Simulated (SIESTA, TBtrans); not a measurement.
# Tunnelling through MgO(001) between ordered CoFe, Fe at both faces (100) leads: a fit and a prediction

The table gives the conductance of members of one series, with one more withheld. Fit G = G_c exp(−β n) to the rows shown, and predict the conductance at n = 9.

How it was computed: SIESTA 5.4.2 with TranSIESTA and TBtrans: numerical atomic orbitals, PseudoDojo norm-conserving files converted to PSML, energy shift 0.01 Ry unless named, half-infinite leads by self-energies, 300 K. The conductance is the thermal mean of T(E) in units of G0 = 2e²/h for one cell. Level: PBE, DZP, Hamiltonian from a periodic run; members relaxed at DZP to 0.1 eV/Å with the electrode layers held. T(E) is on a 18x18 transverse mesh. The cell's area is 8.16 Å². Thinner members, which still pass over a fifth of the lead's channels, are left out. Spin-polarised, leads parallel.

Results:

| n (layers) | G (G0) | ln G | RA (Ω µm²) |
| --- | --- | --- | --- |
| 3 | 0.009847 | −4.621 | 0.107 |
| 5 | 3.759e−4 | −7.886 | 2.80 |
| 7 | 1.644e−5 | −11.016 | 64.1 |

**Answer.** Least squares on ln G over 3 rows: Σn = 15, Σn² = 83, Σ ln G = −23.522, Σ n ln G = −130.401. The slope is (3 × −130.401 − 15 × −23.522) / (3 × 83 − 15²) = −1.599, so β = 1.599 per layer, and ln G_c = 0.153. The span of the barrier's atoms grows by 2.18 Å per layer, so β is 0.73 per Å and the amplitude decays with κ = β/2 = 0.37 Å⁻¹. The rows lie within a factor of 1.05 of the line. At n = 9 the fit gives exp(0.153 − 1.599 × 9) = 6.57e−7 G0. The run that was withheld gave 8.31e−7 G0, so the prediction is 21 % low, more than the scatter of the other rows. With the withheld row in place the slopes between neighbours are 1.63, 1.56, 1.49 per layer; the runs don't show why they differ.

**Limits.** Semilocal functionals give too small a gap, so real barriers decay faster as a rule. One termination; the basis was not enlarged beyond DZP; the film is strained to the lead's lattice; no defects, disorder or spin-orbit coupling. This form is given only to series whose shown rows lie within a factor of 1.65 of a line, with slopes between neighbours within a factor of 1.6 and one mesh throughout; the size of the miss is not tested, but a member that had flattened out under 2e-5 G0 would have been cut before. Of the 1065 sessions of this class, the number left out whole is 284, for an early edition of the runs, faulty files, no convergence, a gapped lead or one at a band edge, G over 15 % from T(E_F), a Fermi level near vacuum, forces over 9 eV/Å or a relaxation far from its end, over 0.1 electron out of balance, couplings past the next layer or a poor join to the electrodes, a rerun that disagreed, or no guest. 242 sessions, partly the same, have records that are kept apart from joined tables.

Measured cost of this study's runs, whether or not they are used above (PBE, spin-polarised, basis DZP), on shared hosts:

| program | run | formula | atoms | k-mesh | transverse mesh | hardware | runs | wall time |
| --- | --- | --- | --- | --- | --- | --- | --- | --- |
| SIESTA | relaxation | Mg3Fe9Co8O3 | 23 | 4×4×1 | – | 4 MPI ranks of Arm Neoverse V2 | 1 | 5.8 min |
| SIESTA | SCF | FeCo | 6 | 10×10×2 | 18×18 | 4 MPI ranks of Arm Neoverse V2 | 3 | 56 to 60 s each |
| SIESTA | SCF | Mg3Fe9Co8O3 | 23 | 10×10×2 | 18×18 | 4 MPI ranks of Arm Neoverse V2 | 1 | 8.7 min |
| TBtrans | transmission | Mg3Fe9Co8O3 | 23 | 10×10×2 | 18×18 | 4 MPI ranks of Arm Neoverse V2 | 1 | 8.7 min |
| SIESTA | relaxation | Mg5Fe9Co8O5 | 27 | 4×4×1 | – | 4 MPI ranks of Arm Neoverse V1 | 1 | 14 min |
| SIESTA | SCF | FeCo | 6 | 10×10×2 | 18×18 | 4 MPI ranks of Arm Neoverse V1 | 1 | 71 s |
| SIESTA | SCF | Mg5Fe9Co8O5 | 27 | 10×10×2 | 18×18 | 4 MPI ranks of Arm Neoverse V1 | 1 | 14 min |
| TBtrans | transmission | Mg5Fe9Co8O5 | 27 | 10×10×2 | 18×18 | 4 MPI ranks of Arm Neoverse V1 | 1 | 10 min |
| SIESTA | relaxation | Mg7Fe9Co8O7 | 31 | 4×4×1 | – | 4 MPI ranks of Arm Neoverse V2 | 1 | 11 min |
| SIESTA | SCF | Mg7Fe9Co8O7 | 31 | 10×10×2 | 18×18 | 4 MPI ranks of Arm Neoverse V2 | 1 | 15 min |
| TBtrans | transmission | Mg7Fe9Co8O7 | 31 | 10×10×2 | 18×18 | 4 MPI ranks of Arm Neoverse V2 | 1 | 8.6 min |
| SIESTA | relaxation | Mg9Fe9Co8O9 | 35 | 4×4×1 | – | 4 MPI ranks of Arm Neoverse V2 | 1 | 13 min |
| SIESTA | SCF | Mg9Fe9Co8O9 | 35 | 10×10×2 | 18×18 | 4 MPI ranks of Arm Neoverse V2 | 1 | 19 min |
| TBtrans | transmission | Mg9Fe9Co8O9 | 35 | 10×10×2 | 18×18 | 4 MPI ranks of Arm Neoverse V2 | 1 | 8.9 min |

Each time is that of one step. Some steps read the files of earlier runs, which need not all be listed here.
